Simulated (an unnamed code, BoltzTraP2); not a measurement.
# NaBeBr3 (invented, started as perovskite): band edges, effective masses and transport

How do electrons and holes move in NaBeBr3 (invented, started as perovskite)? Find the band edges, their curvature and the transport coefficients against doping.

Method: DFT PBE, scalar-relativistic, plane waves, PAW, in the unnamed code.

## (1) The structure

Symmetry: Pm-3m, No. 221, cubic system. The conventional cell has a = 4.820 Å, b = 4.820 Å, c = 4.820 Å, α = 90.00°, β = 90.00°, γ = 90.00°. Na has 12 Br at 3.41 Å nearest. Nearest to Be lie 6 Br at 2.41 Å. Nearest to Br lie 2 Be at 2.41 Å and 4 Na at 3.41 Å. Farther neighbours and most contacts between anions are not listed.

As a file:

```cif
data_structure
_symmetry_space_group_name_H-M 'P 1'
_symmetry_Int_Tables_number 1
_cell_length_a 4.8200
_cell_length_b 4.8200
_cell_length_c 4.8200
_cell_angle_alpha 90.000
_cell_angle_beta 90.000
_cell_angle_gamma 90.000
_cell_volume 111.98
loop_
_atom_site_label
_atom_site_type_symbol
_atom_site_fract_x
_atom_site_fract_y
_atom_site_fract_z
_atom_site_occupancy
Na1 Na 0.00000 0.00000 0.00000 1
Be2 Be 0.50000 0.50000 0.50000 1
Br3 Br 0.50000 0.50000 0.00000 1
Br4 Br 0.50000 0.00000 0.50000 1
Br5 Br 0.00000 0.50000 0.50000 1
```

## (2) A first look on a coarse mesh

A coarse mesh with broad smearing shows cheaply whether there is a gap and how far the cell is from rest. The later settings follow from it.

Contents of input.yaml:

```yaml
crystal:
  lattice:
    - [4.82, 0.0, 0.0]
    - [0.0, 4.82, 0.0]
    - [0.0, 0.0, 4.82]
  atoms:
    - { symbol: Na, position: [0.0, 0.0, 0.0] }
    - { symbol: Be, position: [0.5, 0.5, 0.5] }
    - { symbol: Br, position: [0.5, 0.5, 0.0] }
    - { symbol: Br, position: [0.5, 0.0, 0.5] }
    - { symbol: Br, position: [0.0, 0.5, 0.5] }
kpoints:
  mp_grid: { grid: [4, 4, 4] }
hamiltonian:
  xc: pbe
scf:
  occupations: { method: gaussian, width: 0.1 }
output:
  forces: true
  stress: true
  eigenvalues: true
```

The run is started by

```console
$ dft run input.yaml --threads 4 --pin off --max-ram 9216MiB --backend cpu --events-out ev --progress --plain --runs-dir out
```

Numbers of over 12 decimals in the logs are rounded to 6 here.

The program printed:

```text
Engine: dft, aarch64-unknown-linux-gnu
Pseudopotentials: kind: paw
Pseudopotential: Na, paw, valence charge 9, recommended cutoff 420 eV (normal), Na.paw
Pseudopotential: Be, paw, valence charge 2, recommended cutoff 420 eV (normal), Be.paw
Pseudopotential: Br, paw, valence charge 7, recommended cutoff 420 eV (normal), Br.paw
Functional definition: PBE
  parameter kappa = 0.804
  parameter beta = 0.066725
  exchange = pbe_x(kappa = kappa, mu = beta*pi^2/3)
  correlation = pbe_c(beta = beta)
Crystal: 5 atoms, lattice volume = 111.980 Å³
Basis set: ecut = 420 eV, 2109 PW (Γ), exchange–correlation on 72×72×72 points (8 copies of the dense FFT grid, shifted against one another)
Bands: 21, of which v1, the nominal top of the filled ones, is band 16 counted from 1 (15 counted from 0)
Symmetry: 48 space group operations
Space group: Pm-3m (ITA 221), of the structure as read, at distance tolerance 4.8e-5 Å
k-points: 10 of 64
Non-local potential: Na, projectors of the file, l = 0: 3, l = 1: 2, l = 2: 1
Non-local potential: Be, projectors of the file, l = 0: 2, l = 1: 2, l = 2: 1
Non-local potential: Br, projectors of the file, l = 0: 2, l = 1: 2, l = 2: 2
PAW form: soft (Blöchl's): semilocal exchange-correlation on the pseudo side does not see the compensation charge
PAW one-centre angular grid: Na, 110 points (default); XC on 64 Gauss nodes
PAW one-centre angular grid: Be, 110 points (default); XC on 64 Gauss nodes
PAW one-centre angular grid: Br, 110 points (default); XC on 64 Gauss nodes
Initial density: superposition of atomic densities (neutral atoms: chi_scale 0, normalization atom), corrected by the library's trained network
Initial wavefunctions: pseudopotential atomic-orbital guess
Functional: x = pbe(κ = 0.804, μ = 0.219515), c = pbe(β = 0.066725)
SCF iter   1: F=—  HF=-9932.944824 eV  |F-HF|=—  |Δ(HF+E_count)|=         —  Δρ=1.35e-3  dr2=2.00e-3  ethr=1.77e-3  ⟨swp⟩=9.0  Hψ=1213  notcnv=0
preconditioner: auto → Resta (q_TF=auto, 2.214 Å⁻¹)  ε∞=3.4  [insulator: Δε(μ)=1.047 eV  Ē_g=11.067 eV  σ=0.100 eV  W_gap=1.00  n_scr=18 (ndim 8)  ℏωp=17.2 eV  f_vac=0.000  D(μ)=0.00/eV (n_scr^D=0)  ε∞_Penn≈3.4]
SCF iter   2: F=—  HF=-9932.945128 eV  |F-HF|=—  |Δ(HF+E_count)|=   3.04e-4  Δρ=5.38e-4  dr2=3.16e-4  ethr=6.24e-6  ⟨swp⟩=3.6  Hψ=528  notcnv=0
SCF iter   3: F=—  HF=-9932.945320 eV  |F-HF|=—  |Δ(HF+E_count)|=   1.93e-4  Δρ=1.93e-4  dr2=4.41e-5  ethr=9.88e-7  ⟨swp⟩=2.1  Hψ=270  notcnv=0
automatic band count: iteration 3 solves 20 bands in place of 21: the levels show a gap, and the empty bands left out lie too high to hold charge; the band table lists the bands solved (type scf.n_extra_bands for more)
SCF iter   4: F=—  HF=-9932.945309 eV  |F-HF|=—  |Δ(HF+E_count)|=   1.07e-5  Δρ=3.67e-5  dr2=2.52e-6  ethr=1.38e-7  ⟨swp⟩=2.2  Hψ=292  notcnv=0
SCF iter   5: F=—  HF=-9932.945311 eV  |F-HF|=—  |Δ(HF+E_count)|=   1.36e-6  Δρ=1.72e-5  dr2=3.52e-7  ethr=7.87e-9  ⟨swp⟩=2.3  Hψ=322  notcnv=0
SCF iter   6: F=-9932.945311 eV  HF=-9932.945311 eV  |F-HF|=1.67e-8  |Δ(HF+E_count)|=   3.81e-8  Δρ=4.95e-6  dr2=2.11e-8  ethr=3.13e-10  ⟨swp⟩=7.0  Hψ=1003  notcnv=0
SCF 1 converged in 6 iterations: F = -9932.945311 eV  dr2 = 2.11e-8
  greatest PAW one-centre occupation: 0.999 electrons in one spin orbital (limit 2), on the Na atom at site 0 (counted from 0), in its partial waves of l = 0
SCF converged after 6 iterations
Free energy (F): -9932.945311 eV
Harris-Foulkes:  -9932.945311 eV  (|F-HF|=1.67e-8)
Internal energy: -9932.945311 eV  (E = F + TS)
E sigma→0 (E₀):  -9932.945311 eV
Fermi energy:    4.698128 eV
--- Per-component energies (eV) ---
  E_band       = -240.253122
  E_kinetic    = 543.242965
  E_local      = -1880.750554  (includes V_loc(G=0)·N_el)
  E_nonlocal   = 330.570209
  E_hartree    = 612.968070
  E_xc         = -853.421358
  E_vxc        = -383.274317  (∫ρ·V_xc dr)
  E_paw        = -7062.404647  (= ΣΔE_a)
  E_vpaw       = -75.981441  (= ΣTr[D̂ρ^β])
  E_aug_tail   = -0.000010  (compensation charges beyond the density's cutoff)
  E_ewald      = -1623.149986
  E_smearing   = -0.000000  (= −TS)
  E_closure    = 0.000000  (closes the sum)
  Σ components = -9932.945311   (vs F -9932.945311, Δ=0.00e0)
--- Forces (eV/Å), atoms counted from 1 ---
  atom   1  Na    -0.00000000    -0.00000000    -0.00000000
  atom   2  Be     0.00000000     0.00000000    -0.00000000
  atom   3  Br     0.00000000    -0.00000000     0.00000000
  atom   4  Br    -0.00000000    -0.00000000    -0.00000000
  atom   5  Br     0.00000000     0.00000000    -0.00000000
  max |Σ_I F_I| component: 3.65e-30 eV/Å
--- Stress (GPa, compression-positive) ---
        3.442813       0.000000       0.000000
        0.000000       3.442813       0.000000
        0.000000       0.000000       3.442813
  P = ⅓ Tr σ = 3.4428 GPa (34.428 kbar)
--- Band table (eV; the first three rows and the last of 10) ---
  k-point 0: bands = [... 12 lower, 2.8985, 3.3295, 3.3295, 3.3295, 5.1990, 7.5733, 10.8742, 10.8742]
  k-point 1: bands = [... 12 lower, 2.5724, 2.6737, 3.1999, 3.1999, 6.1466, 8.6330, 10.7920, 11.3827]
  k-point 2: bands = [... 12 lower, 2.1313, 2.4709, 3.1803, 3.1803, 8.3126, 8.5441, 10.0082, 10.9959]
  k-point 9: bands = [... 12 lower, 3.1262, 4.1824, 4.1824, 4.1824, 7.6481, 8.1056, 8.1056, 8.1056]
```

Wall time 0.5 s (4 threads of Arm Neoverse V2, shared host); peak memory 0.35 GiB.

A gap read on the k-mesh alone can miss the band edges.

Numbers from this step:

```yaml
free_energy: -9932.9453 eV
pressure: 3.443 GPa
energy_per_atom: -1986.5891 eV
volume_per_atom: 22.40 Å³
vbm_k: -0.5, -0.5, -0.5
cbm_k: 0, 0, 0
gap_on_the_ground_state_mesh: 1.017 eV
direct_gap_on_the_ground_state_mesh: 1.869 eV
```

The cell starts compressed (3.4 GPa), and the mesh shows a gap of 1.02 eV.

## (3) Relaxation

Gaps and masses hang on the geometry, which is therefore relaxed at this level first.

input.yaml, the sections that differ from step 2:

```yaml
kpoints:
  mp_grid: { grid: [6, 6, 6] }
scf:
  occupations: { method: gaussian, width: 0.02 }
output:
  forces: true
  stress: true
  eigenvalues: true
  write_density: true
  write_potential: true
  elf: true
  volumetric_format: npy
relax:
  adjacent_minimum: "off"
  f_tol: 0.005
  max_steps: 80
  cell: { stress_tol: 0.05 }
# crystal, hamiltonian: as in step 2
```

The program printed:

```text
[...]
Crystal: 5 atoms, lattice volume = 111.980 Å³
Basis set: ecut = 420 eV, 2109 PW (Γ), exchange–correlation on 72×72×72 points (8 copies of the dense FFT grid, shifted against one another)
Bands: 21, of which v1, the nominal top of the filled ones, is band 16 counted from 1 (15 counted from 0)
Symmetry: 48 space group operations
[...]
k-points: 20 of 216
[...]
SCF iter   1: F=—  HF=-9932.946945 eV  |F-HF|=—  |Δ(HF+E_count)|=         —  Δρ=1.34e-3  dr2=1.99e-3  ethr=1.77e-3  ⟨swp⟩=9.7  Hψ=2588  notcnv=0
[...]
SCF iter   6: F=-9932.947486 eV  HF=-9932.947486 eV  |F-HF|=1.38e-8  |Δ(HF+E_count)|=   5.40e-8  Δρ=3.87e-6  dr2=1.97e-8  ethr=3.13e-10  ⟨swp⟩=13.7  Hψ=3265  notcnv=0
SCF 1 converged in 6 iterations: F = -9932.947486 eV  dr2 = 1.97e-8
[...]
relax step   1: F+E_penalty+E_count = -9932.94748597 eV  Δ(F+E_penalty+E_count) = +0.000e0 eV  max|allowed force component| = 1.078e-29 eV/Å  Δτ_max = 0.0000 Å  P = +3.434 GPa  Ω = 111.980 Å³  (6 SCF iters, dr2 threshold 1.00e-7 eV, accepted)
Crystal: 5 atoms, lattice volume = 121.289 Å³
Basis set: ecut = 420 eV, 2373 PW (Γ), exchange–correlation on 72×72×72 points (8 copies of the dense FFT grid, shifted against one another)
[...]
iter 1 solved again at ethr=4.43e-5 eV; its pass at ethr=3.10e-3 eV (dr2=1.42e-2 eV) is discarded
[...]
SCF iter   6: F=-9933.043277 eV  HF=-9933.043276 eV  |F-HF|=3.87e-8  |Δ(HF+E_count)|=   7.33e-7  Δρ=3.45e-6  dr2=2.06e-8  ethr=1.56e-9  ⟨swp⟩=11.2  Hψ=3278  notcnv=0
SCF 2 converged in 6 iterations: F = -9933.043277 eV  dr2 = 2.06e-8
relax step   2: F+E_penalty+E_count = -9933.04327651 eV  Δ(F+E_penalty+E_count) = -9.579e-2 eV  max|allowed force component| = 2.275e-30 eV/Å  Δτ_max = 0.0000 Å  P = +0.118 GPa  Ω = 121.289 Å³  energy of the carried Pulay correction = -7.949e-4 eV  (6 SCF iters, dr2 threshold 5.00e-7 eV, accepted)
Crystal: 5 atoms, lattice volume = 121.649 Å³
[...]
SCF iter   4: F=-9933.043396 eV  HF=-9933.043396 eV  |F-HF|=6.84e-9  |Δ(HF+E_count)|=   2.11e-7  Δρ=3.79e-6  dr2=1.48e-8  ethr=1.09e-10  ⟨swp⟩=7.5  Hψ=2918  notcnv=0
SCF 3 converged in 4 iterations: F = -9933.043396 eV  dr2 = 1.48e-8
relax step   3: F+E_penalty+E_count = -9933.04339610 eV  Δ(F+E_penalty+E_count) = -1.196e-4 eV  max|allowed force component| = 2.229e-30 eV/Å  Δτ_max = 0.0000 Å  P = +0.015 GPa  Ω = 121.649 Å³  energy of the carried Pulay correction = -8.243e-4 eV  (4 SCF iters, dr2 threshold 3.47e-8 eV, accepted)
[...]
SCF iter   7: F=-9933.044098 eV  HF=-9933.044098 eV  |F-HF|=5.46e-12  |Δ(HF+E_count)|=  1.09e-11  Δρ=7.92e-8  dr2=1.40e-11  ethr=1.00e-12  ⟨swp⟩=6.5  Hψ=1956  notcnv=0
SCF 4 converged in 7 iterations: F = -9933.044098 eV  dr2 = 1.40e-11
relax step   4: F+E_penalty+E_count = -9933.04409799 eV  Δ(F+E_penalty+E_count) = -7.019e-4 eV  max|allowed force component| = 2.209e-30 eV/Å  Δτ_max = 0.0000 Å  P = +0.012 GPa  Ω = 121.649 Å³  stress off target by 1.23e-2 GPa  SCF on the basis re-selected at this cell (its energy is not comparable with the rows above)  (7 SCF iters)
basis re-selected at this cell: Δ(F+E_penalty+E_count) = -7.019e-4 eV, ΔP = -0.003 GPa vs the last step (what re-selecting the basis moved, of the pressure what is left beyond the Pulay correction that the steps carried, after the strain that the cell walked since its last selection, with what the two solves' SCF thresholds leave and, on support functions, any second-order correction that the steps lacked; it is no m [...]
SCF converged after 7 iterations
Free energy (F): -9933.044098 eV
[...]
Internal energy: -9933.044098 eV  (E = F + TS)
E sigma→0 (E₀):  -9933.044098 eV
Fermi energy:    3.761721 eV
[...]
--- Stress (GPa, compression-positive) ---
        0.012273       0.000000      -0.000000
        0.000000       0.012273       0.000000
       -0.000000       0.000000       0.012273
  P = ⅓ Tr σ = 0.0123 GPa (0.123 kbar)
--- Band table (eV; the first three rows and the last of 20) ---
  k-point 0: bands = [... 12 lower, 2.1627, 2.5235, 2.5235, 2.5235, 4.2465, 6.5619, 10.1297, 10.1297, ... 1 higher]
  k-point 1: bands = [... 12 lower, 2.0462, 2.0691, 2.4477, 2.4477, 4.7368, 7.0304, 10.1135, 10.5342, ... 1 higher]
  k-point 2: bands = [... 12 lower, 1.7053, 1.8943, 2.4026, 2.4026, 5.8558, 8.0478, 9.3556, 10.4034, ... 1 higher]
  k-point 19: bands = [... 12 lower, 2.2916, 3.2765, 3.2765, 3.2765, 6.9373, 7.1817, 7.1817, 7.1817, ... 1 higher]
--- Relaxed structure (3 steps of the walk, 3 accepted, 1 SCFs on fresh bases) ---
  F+E_penalty+E_count = -9933.04409799 eV   max|allowed force component| = 2.209e-30 eV/Å   (the final SCF, on the basis selected at the relaxed cell)
  cell:  # Å, volume = 121.6490 Å³
    - [4.954914, 0, 0.0]
    - [0, 4.954914, 0]
    - [0.0, 0, 4.954914]
  atoms:
    - { symbol: Na, position: [0, 0, 0] }
    - { symbol: Be, position: [0.5, 0.5, 0.5] }
    - { symbol: Br, position: [0.5, 0.5, 0] }
    - { symbol: Br, position: [0.5, 0, 0.5] }
    - { symbol: Br, position: [0, 0.5, 0.5] }
```

The job ended after 3.7 s (4 threads; peak memory 0.42 GiB).

Step by step:

| step | energy less that of the first step (eV) | largest force component (eV/Å) | pressure (GPa) | volume (Å³) |
| --- | --- | --- | --- | --- |
| 1 | 0.0000 | 0.0000 | 3.43 | 111.98 |
| 2 | -0.0958 | 0.0000 | 0.12 | 121.29 |
| 3 | -0.0959 | 0.0000 | 0.02 | 121.65 |
| 4* | -0.0966 | 0.0000 | 0.01 | 121.65 |

Relaxation steps marked * repeat the geometry before them on a plane-wave basis chosen anew for their cell, so energy and pressure can jump there.

Forces are held to the 48 operations that the run works with; a distortion that breaks them can't arise in this run.

| conventional cell, symmetrised | before | after | change |
| --- | --- | --- | --- |
| a (Å) | 4.820 | 4.955 | +2.8 % |
| b (Å) | 4.820 | 4.955 | +2.8 % |
| c (Å) | 4.820 | 4.955 | +2.8 % |
| volume (Å³/atom) | 22.40 | 24.33 | +8.6 % |

Final coordinates:

```xyz
5
Lattice="4.9549 0.0000 0.0000 0.0000 4.9549 0.0000 0.0000 0.0000 4.9549" Properties=species:S:1:pos:R:3 pbc="T T T"
Na    0.0000    0.0000    0.0000
Be    2.4775    2.4775    2.4775
Br    2.4775    2.4775    0.0000
Br    2.4775    0.0000    2.4775
Br    0.0000    2.4775    2.4775
```

This step gave:

```yaml
free_energy: -9933.0441 eV
pressure: 0.01227 GPa
energy_per_atom: -1986.6088 eV
volume_per_atom: 24.33 Å³
gap_on_the_ground_state_mesh: 0.9700 eV
direct_gap_on_the_ground_state_mesh: 1.723 eV
```

Electrostatic potential energy in the ac plane at fractional y = 0.500, with atoms of Be and Br within 0.2 Å of it. With pseudopotentials it is smooth inside the atoms' cores, unlike the true potential.

Ten even steps from '0' (-71 eV) to '9' (9 eV), each cell a mean:
```
99998400169999
99999743589999
99999988899999
99999999999999
67999988899986
02799755689851
00588632589830
01699743589840
35899876799974
89999998999998
99999998999999
99999865799999
99999510279999
99998300069999
```
Columns run along a (5.0 Å; values clipped at the 3rd and 97th percentile), rows up along c (5.0 Å). Atoms in or near the plane, at fractional coordinates: Be at (0.50, 0.50), Br at (0.50, 0.00), Br at (0.00, 0.50).

Valence density in the ac plane at fractional y = 0.500, with atoms of Be and Br within 0.2 Å of it. It is the smooth field of the valence electrons, not physical close to the nuclei.

Ten even steps from '0' (0.0 e/Å³) to '9' (1.1 e/Å³), each cell a mean:
```
00014975972000
00012699851000
00001355421000
32100122210112
86311111111257
89631110112489
27841100012595
58731100112597
98521111111369
54210111110124
11001234310011
00002578631000
00014887962000
00015952883000
```
Columns run along a (5.0 Å), rows up along c (5.0 Å). Atoms in or near the plane, at fractional coordinates: Be at (0.50, 0.50), Br at (0.50, 0.00), Br at (0.00, 0.50).

ELF in the ac plane at fractional y = 0.500, with atoms of Be and Br within 0.2 Å of it. It is the smooth field of the valence electrons, not physical close to the nuclei.

Values, 14 rows by 14 columns, each cell a mean:
```
0.02 0.03 0.21 0.64 0.86 0.77 0.23 0.08 0.47 0.88 0.79 0.45 0.10 0.02
0.13 0.07 0.09 0.35 0.73 0.84 0.72 0.65 0.79 0.82 0.58 0.20 0.06 0.10
0.54 0.34 0.13 0.12 0.41 0.71 0.81 0.82 0.78 0.60 0.25 0.09 0.20 0.45
0.83 0.73 0.44 0.16 0.16 0.43 0.65 0.70 0.58 0.29 0.12 0.25 0.58 0.79
0.88 0.86 0.75 0.45 0.21 0.26 0.40 0.45 0.34 0.21 0.29 0.60 0.82 0.88
0.33 0.64 0.82 0.71 0.47 0.24 0.09 0.07 0.14 0.34 0.58 0.78 0.79 0.47
0.01 0.30 0.79 0.79 0.62 0.26 0.02 0.00 0.07 0.45 0.70 0.82 0.65 0.08
0.11 0.45 0.81 0.76 0.55 0.25 0.04 0.02 0.09 0.40 0.65 0.81 0.72 0.23
0.72 0.82 0.81 0.59 0.32 0.24 0.25 0.26 0.24 0.26 0.43 0.71 0.84 0.77
0.88 0.82 0.61 0.27 0.15 0.32 0.55 0.62 0.47 0.21 0.16 0.41 0.73 0.86
0.70 0.53 0.23 0.10 0.27 0.59 0.76 0.79 0.71 0.45 0.16 0.12 0.35 0.64
0.28 0.15 0.08 0.23 0.61 0.81 0.81 0.79 0.82 0.75 0.44 0.13 0.09 0.21
0.04 0.04 0.15 0.53 0.82 0.82 0.45 0.30 0.64 0.86 0.73 0.34 0.07 0.03
0.01 0.04 0.28 0.70 0.88 0.72 0.11 0.01 0.33 0.88 0.83 0.54 0.13 0.02
```
Columns run along a (5.0 Å), rows up along c (5.0 Å). Atoms in or near the plane, at fractional coordinates: Be at (0.50, 0.50), Br at (0.50, 0.00), Br at (0.00, 0.50).

## (4) Relaxing the structure

This relaxation starts from the cell in which the run before ended, with a plane-wave basis chosen for that cell.

input.yaml: that of step 3 with these lines changed.

```diff
@@ -2,5 +2,5 @@
   lattice:
-    - [4.82, 0.0, 0.0]
-    - [0.0, 4.82, 0.0]
-    - [0.0, 0.0, 4.82]
+    - [4.954914279, 0.0, 0.0]
+    - [0.0, 4.954914279, 0.0]
+    - [0.0, 0.0, 4.954914279]
   atoms:
```

The program printed:

```text
[...]
Crystal: 5 atoms, lattice volume = 121.649 Å³
Basis set: ecut = 420 eV, 2373 PW (Γ), exchange–correlation on 72×72×72 points (8 copies of the dense FFT grid, shifted against one another)
Bands: 21, of which v1, the nominal top of the filled ones, is band 16 counted from 1 (15 counted from 0)
Symmetry: 48 space group operations
[...]
k-points: 20 of 216
[...]
--- Relaxed structure (1 steps of the walk, 1 accepted, 1 SCFs on fresh bases) ---
[...]
cell:  # Å, volume = 121.6490 Å³
    - [4.954914279, 0.0, 0.0]
    - [0.0, 4.954914279, 0.0]
    - [0.0, 0.0, 4.954914279]
  atoms:
    - { symbol: Na, position: [0.0, 0.0, 0.0] }
    - { symbol: Be, position: [0.5, 0.5, 0.5] }
    - { symbol: Br, position: [0.5, 0.5, 0.0] }
    - { symbol: Br, position: [0.5, 0.0, 0.5] }
    - { symbol: Br, position: [0.0, 0.5, 0.5] }
[key lines of the parts left out:]
SCF converged after 5 iterations
Free energy (F): -9933.044098 eV
Fermi energy:    3.761723 eV
P = ⅓ Tr σ = 0.0123 GPa (0.123 kbar)
```

Run time: 2 s. Hardware: 4 threads; peak memory 0.42 GiB; 7.1 s of CPU time.

Little changed from the start: no atom moved by 0.005 Å and no cell edge by 0.1 %.

This step gave:

| Property | Result |
| --- | --- |
| pressure | 0.01228 GPa |

## (5) Tighter thresholds

The runs that follow take small differences, which need a base closer to rest than an ordinary relaxation gives.

input.yaml, the sections that differ from step 4:

```yaml
scf:
  occupations: { method: fixed }
output:
  forces: true
  stress: true
  eigenvalues: true
relax:
  adjacent_minimum: "off"
  f_tol: 0.001
  max_steps: 60
  cell: { stress_tol: 0.01 }
# crystal, kpoints, hamiltonian: as in step 4
```

The program printed:

```text
[...]
Crystal: 5 atoms, lattice volume = 121.649 Å³
Basis set: ecut = 420 eV, 2373 PW (Γ), exchange–correlation on 72×72×72 points (8 copies of the dense FFT grid, shifted against one another)
Bands: 21, of which v1, the nominal top of the filled ones, is band 16 counted from 1 (15 counted from 0)
Symmetry: 48 space group operations
[...]
k-points: 20 of 216
[...]
--- Relaxed structure (2 steps of the walk, 2 accepted, 1 SCFs on fresh bases) ---
[...]
cell:  # Å, volume = 121.6903 Å³
    - [4.955475, 0, 0.0]
    - [0, 4.955475, 0]
    - [0.0, 0, 4.955475]
  atoms:
    - { symbol: Na, position: [0, 0, 0] }
    - { symbol: Be, position: [0.5, 0.5, 0.5] }
    - { symbol: Br, position: [0.5, 0.5, 0] }
    - { symbol: Br, position: [0.5, 0, 0.5] }
    - { symbol: Br, position: [0, 0.5, 0.5] }
[key lines of the parts left out:]
SCF converged after 7 iterations
Free energy (F): -9933.044099 eV
Fermi energy:    3.272942 eV
P = ⅓ Tr σ = 0.0006 GPa (0.006 kbar)
```

Elapsed: 2.8 s, on 4 threads; peak memory 0.41 GiB; 10 s of CPU time.

Little changed from the start: no atom moved by 0.005 Å and no cell edge by 0.1 %.

This step gave:

- pressure: 5.90e-4 GPa
- volume per atom: 24.34 Å³
- gap on the ground-state mesh: 0.9697 eV
- direct gap on the ground-state mesh: 1.722 eV

(Part 1 of 3 ends here.)

[Launcher and loader lines and one remark on files are left out of these logs.]

[Logs are printed without paths, hosts, clocks, repeated set-up lines and the standing remarks that a program may print on its own settings, such as how far it seeks lower states.]

[Hosts, paths, dates, database ids (printed as entryN), source tags and the programs' standing remarks are cut or masked in the printed files.]
